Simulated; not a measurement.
# Gap series from Al(110) / 3.5 Å vacuum / Al(110), part 2 of 2

Aim: how fast does the conductance fall with the vacuum gap, starting from Al(110) / 3.5 Å vacuum / Al(110)?

unnamed code; plane-wave DFT, LDA, PAW files; density and current solved under bias between two reservoirs (Landauer), atoms on ideal sites.

So far, voltage drop at 0.25 V (V): step 2 (the sweep at 3.5 Å) 0.175; step 3 (another cell, gap 4.5 A, plane to plane) 0.222.

## Step 4: Gap of 5.5 Å, plane to plane

The gap changes to 5.5 Å.

The cell differs from the one that the last finished run ended in (c 64.298 → 65.298 Å).

The input, input.yaml:

```yaml
crystal:
  lattice:
    - [2.862347037, 0.0, 0.0]
    - [0.0, 4.04797, 0.0]
    - [0.0, 0.0, 65.2975525926]
  atoms:
    - { symbol: Al, position: [0.0, 0.0, 0.1072015676] }
    - { symbol: Al, position: [0.5, 0.5, 0.1291192883] }
    - { symbol: Al, position: [0.0, 0.0, 0.151037009] }
    - { symbol: Al, position: [0.5, 0.5, 0.1729547297] }
    - { symbol: Al, position: [0.0, 0.0, 0.1948724503] }
    - { symbol: Al, position: [0.5, 0.5, 0.216790171] }
    - { symbol: Al, position: [0.0, 0.0, 0.2387078917] }
    - { symbol: Al, position: [0.5, 0.5, 0.2606256124] }
    - { symbol: Al, position: [0.0, 0.0, 0.282543333] }
    - { symbol: Al, position: [0.5, 0.5, 0.3044610537] }
    - { symbol: Al, position: [0.0, 0.0, 0.3263787744] }
    - { symbol: Al, position: [0.5, 0.5, 0.3482964951] }
    - { symbol: Al, position: [0.0, 0.0, 0.3702142157] }
    - { symbol: Al, position: [0.5, 0.5, 0.3921319364] }
    - { symbol: Al, position: [0.0, 0.0, 0.4140496571] }
    - { symbol: Al, position: [0.5, 0.5, 0.4359673778] }
    - { symbol: Al, position: [0.0, 0.0, 0.4578850984] }
    - { symbol: Al, position: [0.0, 0.0, 0.5421149016] }
    - { symbol: Al, position: [0.5, 0.5, 0.5640326222] }
    - { symbol: Al, position: [0.0, 0.0, 0.5859503429] }
    - { symbol: Al, position: [0.5, 0.5, 0.6078680636] }
    - { symbol: Al, position: [0.0, 0.0, 0.6297857843] }
    - { symbol: Al, position: [0.5, 0.5, 0.6517035049] }
    - { symbol: Al, position: [0.0, 0.0, 0.6736212256] }
    - { symbol: Al, position: [0.5, 0.5, 0.6955389463] }
    - { symbol: Al, position: [0.0, 0.0, 0.717456667] }
    - { symbol: Al, position: [0.5, 0.5, 0.7393743876] }
    - { symbol: Al, position: [0.0, 0.0, 0.7612921083] }
    - { symbol: Al, position: [0.5, 0.5, 0.783209829] }
    - { symbol: Al, position: [0.0, 0.0, 0.8051275497] }
    - { symbol: Al, position: [0.5, 0.5, 0.8270452703] }
    - { symbol: Al, position: [0.0, 0.0, 0.848962991] }
    - { symbol: Al, position: [0.5, 0.5, 0.8708807117] }
    - { symbol: Al, position: [0.0, 0.0, 0.8927984324] }
kpoints:
  mp_grid: { grid: [7, 5, 1] }
hamiltonian:
  xc: lda
scf:
  occupations: { method: fermi_dirac, width: 0.1 }
  max_iter: 80
output:
  current_voltage:
    leads: [[7, 9], [24, 26]]
    bias: [0.25, 0.5, 1.0]
    kmesh: [14, 10]
    de: 0.036
    electrode_ends: [16, 17]
  write_potential: true
  write_density: true
  volumetric_format: npy
```

The run is started by

```bash
dft run input.yaml --threads 8 --pin off --max-ram 14336MiB --backend cpu --events-out ev --progress --plain --runs-dir out
```

Numbers of over 12 decimals in the logs are rounded to 6 here.

What it wrote:

```text
[...]
Crystal: 34 atoms, lattice volume = 756.583 Å³
Basis set: ecut = 420 eV, 14823 PW (Γ)
Bands: 85, of which v1, the nominal top of the filled ones, is band 51 counted from 1 (50 counted from 0)
Symmetry: 8 space group operations
[...]
k-points: 12 of 35
[...]
k-point 2: bands = [... 47 lower, 4.0920, 4.3943, 4.4385, 5.2247, 5.3090, 5.5832, 5.6491, 6.3950, ... 30 higher]
  k-point 11: bands = [... 47 lower, 2.8205, 2.9881, 2.9883, 3.3314, 3.3363, 3.3645, 3.3666, 3.4037, ... 30 higher]
--- Current–voltage curve ---
[...]
electrodes : end at 29.90 and 35.40 Å
  density    : 149 bands, filled at a thermal energy of 1.000e-1 eV; current at 300 K
[...]
At 0 V the conductance is 5.3711e-6 S, 4.6356e13 S/m².
[key lines of the parts left out:]
SCF converged after 6 iterations
Free energy (F): -17434.635293 eV
Fermi energy:    4.698859 eV
```

Wall time 7.1 min (8 threads of Arm Neoverse V1, shared host); peak memory 5.6 GiB; 47 min of CPU time.

Numbers from this step:

```yaml
free_energy: -17434.6353 eV
energy_at_zero_smearing: -17434.4171 eV
fermi_energy: 4.699 eV
conductance_at_0_v: 4.64e13 S/m²
conductance_at_0_v_per_cell: 0.06932 G₀
current_at_0p25_v: 9.91e-7 A
voltage_drop_at_0p25_v: 0.2438 V
current_at_0p5_v: 1.70e-6 A
voltage_drop_at_0p5_v: 0.4902 V
current_at_1_v: 3.35e-6 A
voltage_drop_at_1_v: 0.9827 V
i_v_at_the_lowest_positive_bias_per_cell: 0.05115 G₀
```

Cell area 11.587 Å². The current through one cell, I by bias:

```tsv
bias (V)	current through one cell, I (μA)
0.000	0
0.250	0.991
0.500	1.70
1.000	3.35
```

I/V at 0.25 V is 0.05115 G0 per cell, against 0.2520 at 4.5 Å. The conductance at 0 V is 1.4 times that: the 0 V transmission averaged over ±0.125 eV is 0.062; the step from there to 0.051 is the change of the transmission under bias.

## Step 5: Gap of 6.5 Å, plane to plane

The electrodes are moved to 6.5 Å; the physical settings stay.

The cell differs from the one that the last finished run ended in (c 65.298 → 66.298 Å).

The input, input.yaml:

```yaml
crystal:
  lattice:
    - [2.862347037, 0.0, 0.0]
    - [0.0, 4.04797, 0.0]
    - [0.0, 0.0, 66.2975525926]
  atoms:
    - { symbol: Al, position: [0.0, 0.0, 0.1055845914] }
    - { symbol: Al, position: [0.5, 0.5, 0.1271717158] }
    - { symbol: Al, position: [0.0, 0.0, 0.1487588403] }
    - { symbol: Al, position: [0.5, 0.5, 0.1703459647] }
    - { symbol: Al, position: [0.0, 0.0, 0.1919330892] }
    - { symbol: Al, position: [0.5, 0.5, 0.2135202136] }
    - { symbol: Al, position: [0.0, 0.0, 0.2351073381] }
    - { symbol: Al, position: [0.5, 0.5, 0.2566944625] }
    - { symbol: Al, position: [0.0, 0.0, 0.278281587] }
    - { symbol: Al, position: [0.5, 0.5, 0.2998687114] }
    - { symbol: Al, position: [0.0, 0.0, 0.3214558359] }
    - { symbol: Al, position: [0.5, 0.5, 0.3430429603] }
    - { symbol: Al, position: [0.0, 0.0, 0.3646300848] }
    - { symbol: Al, position: [0.5, 0.5, 0.3862172092] }
    - { symbol: Al, position: [0.0, 0.0, 0.4078043337] }
    - { symbol: Al, position: [0.5, 0.5, 0.4293914581] }
    - { symbol: Al, position: [0.0, 0.0, 0.4509785826] }
    - { symbol: Al, position: [0.0, 0.0, 0.5490214174] }
    - { symbol: Al, position: [0.5, 0.5, 0.5706085419] }
    - { symbol: Al, position: [0.0, 0.0, 0.5921956663] }
    - { symbol: Al, position: [0.5, 0.5, 0.6137827908] }
    - { symbol: Al, position: [0.0, 0.0, 0.6353699152] }
    - { symbol: Al, position: [0.5, 0.5, 0.6569570397] }
    - { symbol: Al, position: [0.0, 0.0, 0.6785441641] }
    - { symbol: Al, position: [0.5, 0.5, 0.7001312886] }
    - { symbol: Al, position: [0.0, 0.0, 0.721718413] }
    - { symbol: Al, position: [0.5, 0.5, 0.7433055375] }
    - { symbol: Al, position: [0.0, 0.0, 0.7648926619] }
    - { symbol: Al, position: [0.5, 0.5, 0.7864797864] }
    - { symbol: Al, position: [0.0, 0.0, 0.8080669108] }
    - { symbol: Al, position: [0.5, 0.5, 0.8296540353] }
    - { symbol: Al, position: [0.0, 0.0, 0.8512411597] }
    - { symbol: Al, position: [0.5, 0.5, 0.8728282842] }
    - { symbol: Al, position: [0.0, 0.0, 0.8944154086] }
kpoints:
  mp_grid: { grid: [7, 5, 1] }
hamiltonian:
  xc: lda
scf:
  occupations: { method: fermi_dirac, width: 0.1 }
  max_iter: 80
output:
  current_voltage:
    leads: [[7, 9], [24, 26]]
    bias: [0.25, 0.5, 1.0]
    kmesh: [14, 10]
    de: 0.036
    electrode_ends: [16, 17]
  write_potential: true
  write_density: true
  volumetric_format: npy
```

What it wrote:

```text
[...]
Crystal: 34 atoms, lattice volume = 768.170 Å³
Basis set: ecut = 420 eV, 15069 PW (Γ)
Bands: 85, of which v1, the nominal top of the filled ones, is band 51 counted from 1 (50 counted from 0)
Symmetry: 8 space group operations
[...]
k-points: 12 of 35
[...]
k-point 2: bands = [... 47 lower, 3.9461, 4.2777, 4.2915, 5.1202, 5.1534, 5.4725, 5.4959, 6.3022, ... 30 higher]
  k-point 11: bands = [... 47 lower, 2.6886, 2.8568, 2.8568, 3.2016, 3.2027, 3.2338, 3.2342, 3.2730, ... 30 higher]
--- Current–voltage curve ---
[...]
electrodes : end at 29.90 and 36.40 Å
  density    : 153 bands, filled at a thermal energy of 1.000e-1 eV; current at 300 K
[...]
At 0 V the conductance is 1.2406e-6 S, 1.0707e13 S/m².
[key lines of the parts left out:]
SCF converged after 6 iterations
Free energy (F): -17434.614221 eV
Fermi energy:    4.567773 eV
```

The job ended after 7.5 min (8 threads; peak memory 5.8 GiB; 49 min of CPU time).

Numbers from this step:

* free energy: -17434.6142 eV
* energy at zero smearing: -17434.3962 eV
* Fermi energy: 4.568 eV
* conductance at 0 V: 1.07e13 S/m²
* conductance at 0 V per cell: 0.01601 G₀
* current at 0.25 V: 1.52e-7 A
* voltage drop at 0.25 V: 0.2481 V
* current at 0.5 V: 2.66e-7 A
* voltage drop at 0.5 V: 0.4966 V
* current at 1 V: 5.61e-7 A
* voltage drop at 1 V: 0.9939 V
* I/V at the lowest positive bias, per cell: 0.007835 G₀

Cell area 11.587 Å². Current through one cell, I against bias:

```tsv
bias (V)	current through one cell, I (μA)
0.000	0
0.250	0.152
0.500	0.266
1.000	0.561
```

I/V at 0.25 V is 0.007835 G0 per cell, against 0.05115 at 5.5 Å. The conductance at 0 V is 2.0 times that: the 0 V transmission averaged over ±0.125 eV is 0.012; the step from there to 0.0078 is the change of the transmission under bias.

By hand for the two widest gaps: β = ln(0.0511/0.00783) / (6.5 − 5.5) Å = 1.88 Å⁻¹, and ħ²β²/8m = 0.9525 eV Å² × β² = 3.35 eV.

## Step 6: Cost and result by level

Times are for 8 threads of Arm Neoverse V1, shared host. Results by setting:

```tsv
no.	gap (A, plane to plane)	I/V at the lowest positive bias, per cell (G₀)	current at 0.25 V (A)	current at 0.5 V (A)	time	memory (GiB)
1	3.5	0.7139	1.38e-5	2.61e-5	6.9 min	5.7
2	4.5	0.2520	4.88e-6	8.62e-6	6.9 min	5.6
3	5.5	0.05115	9.91e-7	1.70e-6	7.1 min	5.6
4	6.5	0.007835	1.52e-7	2.66e-7	7.5 min	5.8
```

The runs together. Table of transmission per spin at 0 V, zone mean by energy, zero at the Fermi level:

```tsv
energy (eV)	3.5	4.5	5.5	6.5
-0.288	0.707	0.202	0.0359	0.00500
-0.252	0.691	0.224	0.0377	0.00527
-0.216	0.698	0.231	0.0394	0.00556
-0.180	0.712	0.241	0.0455	0.00623
-0.144	0.701	0.254	0.0648	0.00942
-0.108	0.707	0.268	0.0521	0.00698
-0.072	0.727	0.287	0.0717	0.00909
-0.036	0.757	0.287	0.0660	0.0322
0.000	0.770	0.299	0.0763	0.0108
0.036	0.744	0.319	0.0529	0.00779
0.072	0.798	0.297	0.0561	0.00844
0.108	0.827	0.310	0.0568	0.00884
0.144	0.830	0.289	0.0651	0.0101
0.180	0.823	0.272	0.0829	0.0134
0.216	0.806	0.287	0.0869	0.0173
0.252	0.780	0.283	0.0786	0.0114
0.288	0.774	0.297	0.0577	0.00893
```

## Step 7: Results

```
I/V at 0.25 V, gap 3.5 Å                      : 0.7139 G0 per cell
I/V at 0.25 V, gap 4.5 Å                      : 0.2520 G0 per cell
I/V at 0.25 V, gap 5.5 Å                      : 0.05115 G0 per cell
I/V at 0.25 V, gap 6.5 Å                      : 0.007835 G0 per cell
decay constant β over all gaps                : 1.51 Å⁻¹
decay constant β between the two widest gaps  : 1.88 Å⁻¹
apparent barrier ħ²β²/8m from the widest gaps : 3.35 eV
```

What this shows: Between the two widest gaps the current (at 0.25 V) falls by a factor of 6.5 per ångström (β = 1.9 Å⁻¹), an apparent barrier of 3.4 eV. The gaps are counted from plane to plane of nuclei. Over all gaps β is 1.5 Å⁻¹, lower, since the current saturates towards contact (0.71 G0 per cell at 3.5 Å). An apparent barrier under the work function is expected while the two surface potentials overlap. The conductance at 0 V is 1.4 times I/V at 5.5 Å and 2.0 times I/V at 6.5 Å. At 6.5 Å the 0 V transmission averaged over ±0.125 eV is 0.012; the step from there to 0.0078 is the change of the transmission under bias. The decay is taken from the current. At 1 V the share of the bias that falls between the cuts in the two leads rises from 75 % at 3.5 Å to 99.4 % at 6.5 Å. On every other k-point the current at 6.5 Å differs by up to 16 % (at 0.25 V), so the mesh isn't converged.

[Logs are printed without paths, hosts, clocks, repeated set-up lines and the standing remarks that a program may print on its own settings, such as how far it seeks lower states.]

[Hosts, paths, dates, database ids (printed as entryN), source tags and the programs' standing remarks are cut or masked in the printed files.]
